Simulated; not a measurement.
# Simulated STM of Al(100)-(3x1) missing row, part 3 of 3

Wanted: filled- and empty-state images of Al(100)-(3x1) missing row.

Plane-wave DFT, PBEsol, built-in PAW (the session's first sound run).

So far, work function, upper face (eV): step 2 (relaxing the slab) 4.29.

## 3. Images and spectra (continued)

Level of this step: plane-wave DFT, PBEsol, built-in PAW; Tersoff-Hamann images.

Band density in the ca plane at fractional y = 0.500, with atoms of Al within 0.2 Å of it.

Values in units of 1e-2 Å⁻³, 12 rows by 16 columns, each cell a mean:
```
0.0 0.0 0.1 0.8 3.1 3.1 2.4 2.2 2.6 2.6 2.1 2.5 1.2 0.2 0.0 0.0
0.0 0.0 0.1 1.1 2.6 1.5 2.2 1.7 2.4 1.4 2.1 1.2 0.6 0.1 0.0 0.0
0.0 0.0 0.1 1.1 2.9 2.0 2.6 1.9 2.6 2.3 2.4 0.5 0.2 0.0 0.0 0.0
0.0 0.0 0.1 0.9 2.8 2.9 3.2 2.6 2.8 4.4 2.1 0.4 0.1 0.0 0.0 0.0
0.0 0.0 0.1 0.9 3.0 2.9 3.1 2.4 2.9 4.2 2.2 0.4 0.1 0.0 0.0 0.0
0.0 0.0 0.1 1.1 2.6 1.5 2.4 1.7 2.4 1.6 2.3 0.7 0.2 0.1 0.0 0.0
0.0 0.0 0.1 1.0 2.9 1.9 2.2 1.8 2.5 1.8 2.1 1.5 0.7 0.1 0.0 0.0
0.0 0.0 0.1 0.8 3.0 3.2 2.5 2.4 2.6 2.7 2.1 2.8 1.4 0.2 0.0 0.0
0.0 0.0 0.1 0.9 3.3 3.2 2.5 2.3 3.1 3.1 2.5 2.6 1.2 0.2 0.0 0.0
0.0 0.0 0.1 1.2 2.8 1.5 2.3 1.9 2.4 1.8 2.5 1.5 0.7 0.1 0.0 0.0
0.0 0.0 0.1 1.2 3.1 2.0 2.3 2.0 2.7 2.3 2.5 1.7 0.8 0.1 0.0 0.0
0.0 0.0 0.1 0.9 3.1 3.3 2.6 2.4 2.9 3.0 2.4 2.9 1.4 0.2 0.0 0.0
```
Columns run along c (16.0 Å, from fractional 0.15 to 0.85 of the cell), rows up along a (8.6 Å). Atoms in or near the plane, at fractional coordinates: Al at (0.37, 0.17), Al at (0.37, 0.50), Al at (0.37, 0.83), Al at (0.54, 0.17), Al at (0.55, 0.50), Al at (0.55, 0.83).

By hand: a state at energy E under a flat barrier decays with κ = 0.512 √(barrier in eV) Å⁻¹. For the window at +0.1 V the mean barrier is 4.28 − (+0.05) = 4.23 eV, so κ = 1.05 Å⁻¹ for states at the zone centre; the fit gives 1.20 Å⁻¹. It is larger, as for states with momentum along the surface, which decay faster.

Over the biases and setpoints the corrugation runs from 0.46 to 0.98 Å.

## 4. Another functional: hamiltonian.xc = "pbe"

This step: plane-wave DFT, PBE, built-in PAW; Tersoff-Hamann images, but for the change named below.

The geometry is kept and the functional is PBE; other changes against the main runs: but for the change named below files.

input.yaml

```yaml
crystal:
  lattice:
    - [8.5913473914, 0.0, 0.0]
    - [0.0, 2.8637824638, 0.0]
    - [0.0, 0.0, 23.075]
  atoms:
    - { symbol: Al, position: [0.1666666667, 0.5, 0.3683640303] }
    - { symbol: Al, position: [0.5000000017, 0.5, 0.3683640303] }
    - { symbol: Al, position: [0.8333333317, 0.5, 0.3683640303] }
    - { symbol: Al, position: [1.7e-09, 0.0, 0.4561213434] }
    - { symbol: Al, position: [0.3333333317, 0.0, 0.4561213434] }
    - { symbol: Al, position: [0.6666666667, 0.0, 0.4561213434] }
    - { symbol: Al, position: [0.1666666667, 0.5, 0.5400590406] }
    - { symbol: Al, position: [0.5044041163, 0.5, 0.547934387] }
    - { symbol: Al, position: [0.8289292171, 0.5, 0.547934387] }
    - { symbol: Al, position: [0.0089241037, 0.0, 0.6284609111] }
    - { symbol: Al, position: [0.3244092296, 0.0, 0.6284609111] }
kpoints:
  mp_grid: { grid: [8, 20, 1] }
hamiltonian:
  xc: pbe
scf:
  occupations: { method: fermi_dirac, width: 0.05 }
  convergence: { dr2_threshold: 1.0e-09 }
  n_extra_bands: 23
efield:
  axis: 3
  dipole_correction: true
  ramp_position: 0.97
  ramp_width: 0.06
output:
  band_densities: [{ e_range: [-0.5, 0] }, { e_range: [0, 0.5] }]
  write_potential: true
  write_density: true
  volumetric_format: npy
```

Run with:

```console
> dft run input.yaml --threads 2 --pin off --max-ram 3072MiB --backend cpu --events-out ev --progress --plain --runs-dir out
```

Numbers of over 12 decimals in the logs are rounded to 6 here.

Log:

```text
[...]
Crystal: 11 atoms, lattice volume = 567.732 Å³
Basis set: ecut = 420 eV, 11081 PW (Γ)
Bands: 40, of which v1, the nominal top of the filled ones, is band 17 counted from 1 (16 counted from 0)
Symmetry: 4 space group operations
[...]
k-points: 55 of 160
[...]
SCF iter   1: F=—  HF=-5909.376058 eV  |F-HF|=—  |Δ(HF+E_count)|=         —  Δρ=1.30e-3  dr2=7.98e-2  ethr=1.77e-3  p=0.001 e·Å  D=4.50e-4 V/Å  ΔV_dip=-0.01 eV  dr2_dipole=8.62e-3  V_vac-E_F(+/−)=4.20/4.21 eV  ⟨swp⟩=8.4  Hψ=12869  notcnv=0  defer=449
[...]
SCF iter   8: F=-5909.369185 eV  HF=-5909.369185 eV  |F-HF|=2.43e-10  |Δ(HF+E_count)|=   4.02e-9  Δρ=1.15e-7  dr2=1.25e-10  ethr=3.03e-12  p=0.012 e·Å  D=3.67e-3 V/Å  ΔV_dip=-0.08 eV  dr2_dipole=3.79e-12  V_vac-E_F(+/−)=4.24/4.33 eV  ⟨swp⟩=24.2  Hψ=16179  notcnv=0
SCF 1 converged in 8 iterations: F = -5909.369185 eV  dr2 = 1.25e-10
[...]
SCF converged after 8 iterations
Free energy (F): -5909.369185 eV
[...]
Internal energy: -5909.335097 eV  (E = F + TS)
E sigma→0 (E₀):  -5909.352141 eV
Entropy (-TS):   -0.034089 eV (-3.099 meV/atom)
Fermi energy:    -0.322640 eV
Dipole field:    D = 0.003672 V/Å  (p = 0.011522 e·Å, saw-weighted, corrected)
Work function:   Φ+ = 4.2423 eV   Φ− = 4.3271 eV
[...]
--- Band table (eV; the first three rows and the last of 55) ---
  k-point 0: bands = [... 13 lower, -2.2251, -1.6185, -1.1741, -0.5897, -0.0953, 0.5794, 1.3006, 1.6052, ... 19 higher]
  k-point 1: bands = [... 13 lower, -2.1834, -1.5767, -1.1331, -0.5496, -0.0537, 0.6196, 1.3405, 1.6461, ... 19 higher]
  k-point 2: bands = [... 13 lower, -2.0584, -1.4516, -1.0109, -0.4303, 0.0711, 0.7392, 1.4592, 1.7624, ... 19 higher]
  k-point 54: bands = [... 13 lower, -1.6696, -1.3207, -1.0028, -0.8163, -0.6395, 0.2291, 0.2392, 0.4556, ... 19 higher]
--- Band densities, each state counted as filled ---
  window                                       electrons  max residual (eV)  cut levels
  e_range: [-0.5, 0]                            2.762500             1.0e-5           0
  e_range: [0, 0.5]                             2.400000             1.1e-4           0
```

It took 2.9 min on 2 threads of Arm Neoverse N1, shared host; peak memory 1.6 GiB.

Numbers from this step:

| Item | Value |
| --- | --- |
| energy at zero smearing | -5909.3521 eV |
| work function, upper face | 4.242 eV |
| work function, lower face | 4.327 eV |
| dipole along the normal | 0.01152 e·Å |
| decay constant at -0.5 V | 1.187 Å⁻¹ |
| decay constant at +0.5 V | 1.150 Å⁻¹ |
| step between the vacuum levels | -0.08474 eV |

The work function comes to 4.24 eV, -0.04 eV from the first level.

## 5. Another functional: hamiltonian.xc = "r2scan"

This step: plane-wave DFT, r2SCAN, built-in PAW; Tersoff-Hamann images, but for the change named below.

The geometry is kept and the functional is r2SCAN; other changes against the main runs: but for the change named below files and cutoff 420 → 500.

input.yaml: that of step 4 with these lines changed.

```diff
@@ -20,3 +20,3 @@
 hamiltonian:
-  xc: pbe
+  xc: r2scan
 scf:
```

Log:

```text
[...]
Crystal: 11 atoms, lattice volume = 567.732 Å³
Basis set: ecut = 500 eV, 14449 PW (Γ), exchange–correlation on 256×96×720 points (64 copies of the dense FFT grid, shifted against one another)
Bands: 40, of which v1, the nominal top of the filled ones, is band 17 counted from 1 (16 counted from 0)
Symmetry: 4 space group operations
[...]
k-points: 55 of 160
[...]
SCF iter   1: F=—  HF=-5940.785684 eV  |F-HF|=—  |Δ(HF+E_count)|=         —  Δρ=2.23e-3  dr2=8.00e-2  dr2_τ=3.52e-2  ethr=1.77e-3  p=0.001 e·Å  D=4.50e-4 V/Å  ΔV_dip=-0.01 eV  dr2_dipole=7.93e-3  V_vac-E_F(+/−)=4.18/4.19 eV  ⟨swp⟩=8.1  Hψ=12861  notcnv=0  defer=487
[...]
SCF iter  10: F=-5940.846596 eV  HF=-5940.846596 eV  |F-HF|=2.73e-12  |Δ(HF+E_count)|=  1.87e-10  Δρ=2.00e-8  dr2=6.46e-12  dr2_τ=2.17e-14  ethr=1.00e-12  p=0.011 e·Å  D=3.53e-3 V/Å  ΔV_dip=-0.08 eV  dr2_dipole=2.29e-14  V_vac-E_F(+/−)=4.33/4.41 eV  ⟨swp⟩=3.7  Hψ=6721  notcnv=0
SCF 1 converged in 10 iterations: F = -5940.846596 eV  dr2 = 6.46e-12
[...]
SCF converged after 10 iterations
an eigenvalue changed by more than its tolerance at an iteration that met the thresholds in force, so the SCF went on 1 time: the last check found none over its tolerance
Free energy (F): -5940.846596 eV
[...]
Internal energy: -5940.815023 eV  (E = F + TS)
E sigma→0 (E₀):  -5940.830809 eV
Entropy (-TS):   -0.031572 eV (-2.870 meV/atom)
Fermi energy:    -0.368785 eV
Dipole field:    D = 0.003526 V/Å  (p = 0.011062 e·Å, saw-weighted, corrected)
Work function:   Φ+ = 4.3270 eV   Φ− = 4.4084 eV
[...]
--- Band table (eV; the first three rows and the last of 55) ---
  k-point 0: bands = [... 13 lower, -2.3996, -1.7632, -1.2650, -0.6596, -0.1627, 0.6047, 1.3701, 1.7082, ... 19 higher]
  k-point 1: bands = [... 13 lower, -2.3551, -1.7185, -1.2217, -0.6172, -0.1178, 0.6472, 1.4123, 1.7499, ... 19 higher]
  k-point 2: bands = [... 13 lower, -2.2220, -1.5848, -1.0928, -0.4912, 0.0167, 0.7731, 1.5377, 1.8629, ... 19 higher]
  k-point 54: bands = [... 13 lower, -1.7448, -1.3897, -1.1394, -0.7815, -0.7251, 0.2554, 0.2646, 0.5193, ... 19 higher]
--- Band densities, each state counted as filled ---
  window                                       electrons  max residual (eV)  cut levels
  e_range: [-0.5, 0]                            2.612500             1.7e-6           0
  e_range: [0, 0.5]                             2.387500             1.3e-5           0
```

The job ended after 6.4 min (2 threads; peak memory 2.7 GiB; 12 min of CPU time).

This step gave:

```yaml
energy_at_zero_smearing: -5940.8308 eV
work_function_upper_face: 4.327 eV
work_function_lower_face: 4.408 eV
dipole_along_the_normal: 0.01106 e·Å
decay_constant_at_minus_0p5_v: 1.229 Å⁻¹
decay_constant_at_plus_0p5_v: 1.195 Å⁻¹
step_between_the_vacuum_levels: -0.08135 eV
```

The work function comes to 4.33 eV, +0.05 eV from the first level.

## 6. Varying the input

This step: plane-wave DFT, PBEsol, built-in PAW; Tersoff-Hamann images.

A run with a changed input: it repeats the earlier run that gave the images with kpoints.mp_grid.grid from [8, 20, 1] to [2, 5, 1]; its output block differs too.

input.yaml: that of step 5 with these lines changed.

```diff
@@ -18,5 +18,5 @@
 kpoints:
-  mp_grid: { grid: [8, 20, 1] }
+  mp_grid: { grid: [2, 5, 1] }
 hamiltonian:
-  xc: r2scan
+  xc: pbesol
 scf:
```

Log:

```text
[...]
Crystal: 11 atoms, lattice volume = 567.732 Å³
Basis set: ecut = 420 eV, 11081 PW (Γ)
Bands: 40, of which v1, the nominal top of the filled ones, is band 17 counted from 1 (16 counted from 0)
Symmetry: 4 space group operations
[...]
k-points: 6 of 10
[...]
SCF iter   1: F=—  HF=-5766.421204 eV  |F-HF|=—  |Δ(HF+E_count)|=         —  Δρ=2.54e-3  dr2=2.13e-1  ethr=1.77e-3  p=0.001 e·Å  D=4.50e-4 V/Å  ΔV_dip=-0.01 eV  dr2_dipole=1.08e-6  V_vac-E_F(+/−)=4.08/4.09 eV  ⟨swp⟩=8.2  Hψ=1373  notcnv=0  defer=59
[...]
SCF iter  11: F=-5766.385410 eV  HF=-5766.385410 eV  |F-HF|=1.27e-10  |Δ(HF+E_count)|=   1.33e-9  Δρ=9.49e-8  dr2=2.78e-10  ethr=3.03e-12  p=0.016 e·Å  D=4.96e-3 V/Å  ΔV_dip=-0.11 eV  dr2_dipole=4.07e-11  V_vac-E_F(+/−)=4.21/4.33 eV  ⟨swp⟩=27.8  Hψ=1785  notcnv=0
SCF 1 converged in 11 iterations: F = -5766.385410 eV  dr2 = 2.78e-10
[...]
SCF converged after 11 iterations
Free energy (F): -5766.385410 eV
[...]
Internal energy: -5766.330939 eV  (E = F + TS)
E sigma→0 (E₀):  -5766.358175 eV
Entropy (-TS):   -0.054470 eV (-4.952 meV/atom)
Fermi energy:    -0.279070 eV
Dipole field:    D = 0.004970 V/Å  (p = 0.015592 e·Å, saw-weighted, corrected)
Work function:   Φ+ = 4.2105 eV   Φ− = 4.3252 eV
[...]
--- Band table (eV; the first three rows and the last of 6) ---
  k-point 0: bands = [... 13 lower, -2.3290, -1.6557, -1.2549, -0.6980, -0.1749, 0.4981, 1.2168, 1.5442, ... 19 higher]
  k-point 1: bands = [... 13 lower, -1.6681, -0.9952, -0.6180, -0.0919, 0.1166, 0.4876, 1.1250, 1.5622, ... 19 higher]
  k-point 2: bands = [... 13 lower, -1.3159, -1.2836, -1.0317, -0.4044, -0.2232, -0.0979, 0.3223, 0.3595, ... 19 higher]
  k-point 5: bands = [... 13 lower, -1.7330, -1.3626, -0.7386, -0.6570, -0.2714, -0.1754, 0.1030, 0.3451, ... 19 higher]
--- Band densities, each state counted as filled ---
  window                                       electrons  max residual (eV)  cut levels
  e_range: [-0.5, 0]                            1.800000             6.9e-6           0
  e_range: [0, 0.5]                             3.600000             3.3e-5           0
```

The job ended after 23 s (2 threads; peak memory 0.62 GiB; 30 s of CPU time).

| quantity | this run | earlier run | difference |
| --- | --- | --- | --- |
| work function, upper face (eV) | 4.211 | 4.282 | -0.071 |
| work function, lower face (eV) | 4.325 | 4.378 | -0.053 |
| dipole along the normal (e·Å) | 0.01559 | 0.01306 | 0.0025 |
| decay constant at -0.5 V (Å⁻¹) | 1.197 | 1.196 | 0.0011 |
| decay constant at +0.5 V (Å⁻¹) | 1.146 | 1.161 | -0.015 |

What moves beyond 0.01 in its unit (for the dipole 0.5 % and 5e-5 e·Å): dipole along the normal (+0.00253 e·Å), work function, upper face (-0.0712 eV), work function, lower face (-0.0526 eV) and decay constant at +0.5 V (-0.0147 Å⁻¹).

The change shows in the results, which are not taken further.

## 7. The same run with other settings

An input spoilt on purpose, to show how the run answers: it repeats the earlier run that gave the images with scf.mixing_beta to 400, and scf.max_iter set to 75; its output block differs too.

input.yaml: that of step 6 with these lines changed.

```diff
@@ -18,3 +18,3 @@
 kpoints:
-  mp_grid: { grid: [2, 5, 1] }
+  mp_grid: { grid: [8, 20, 1] }
 hamiltonian:
@@ -25,2 +25,4 @@
   n_extra_bands: 23
+  mixing_beta: 400
+  max_iter: 75
 efield:
```

Log:

```text
Error: YAML parse error: error: line 26 column 3: unknown field `mixing_beta`, expected one of max_iter, algorithm, n_extra_bands, self_checks, convergence, lower_state_search, omitted_lower_state_checks, lower_solution_reach, mixing, occupations, eigensolver, initial_density, exx
  --> <input>:26:3
   |
24 |   convergence: { dr2_threshold: 1.0e-09 }
25 |   n_extra_bands: 23
26 |   mixing_beta: 400
   |   ^ unknown field `mixing_beta`, expected one of max_iter, algorithm, n_extra_bands, self_checks, convergence, lower_state_search, omitted_lower_state_checks, lower_solution_reach, mixing, occupations, eigensolver, initial_density, exx
27 |   max_iter: 75
28 | efield:
   |
```

Elapsed: 0.04 s, on 2 threads; peak memory 0.021 GiB.

The input was rejected at the start.

The program's message: “Error: YAML parse error: error: line 26 column 3: unknown field `mixing_beta`, expected one of max_iter, algorithm, n_extra_bands, self_checks, convergence, lower_state_search, omitted_lower_state_che …”

The fault put into the input: a keyword of another program.

## 8. Summary of results

```yaml
work_function: 4.28 eV
filled_states_sample_bias_minus_0p1_v_setpoint_the_mean_density_at_4_a: corrugation 0.46 Å, highest over Al
filled_states_sample_bias_minus_0p5_v_setpoint_the_mean_density_at_4_a: corrugation 0.60 Å, highest over Al
filled_states_sample_bias_minus_1_v_setpoint_the_mean_density_at_4_a: corrugation 0.77 Å, highest over Al
empty_states_sample_bias_plus_0p1_v_setpoint_the_mean_density_at_4_a: corrugation 0.98 Å, highest over Al
empty_states_sample_bias_plus_0p5_v_setpoint_the_mean_density_at_4_a: corrugation 0.57 Å, highest over Al
empty_states_sample_bias_plus_1_v_setpoint_the_mean_density_at_4_a: corrugation 0.54 Å, highest over Al
```

The bright spots lie over Al in the filled states and over Al in the empty states, with corrugations from 0.46 to 0.98 Å. Between 3 and 5 Å the density falls as exp(−2κz) with κ from 1.15 to 1.21 Å⁻¹, so the current drops by a factor of 10.0 to 11 per ångström. Windows of 0.1 eV or less hold few states of the mesh, so their images are sensitive to sampling. The Tersoff-Hamann model takes an s-wave tip and leaves out forces between tip and sample. Images nearer than 3 Å are at the edge of what it can describe. The in-plane cell was held at the value typed in, not relaxed.

[Logs are printed without paths, hosts, clocks, repeated set-up lines and the standing remarks that a program may print on its own settings, such as how far it seeks lower states.]

[Hosts, paths, dates, database ids (printed as entryN), source tags and the programs' standing remarks are cut or masked in the printed files.]
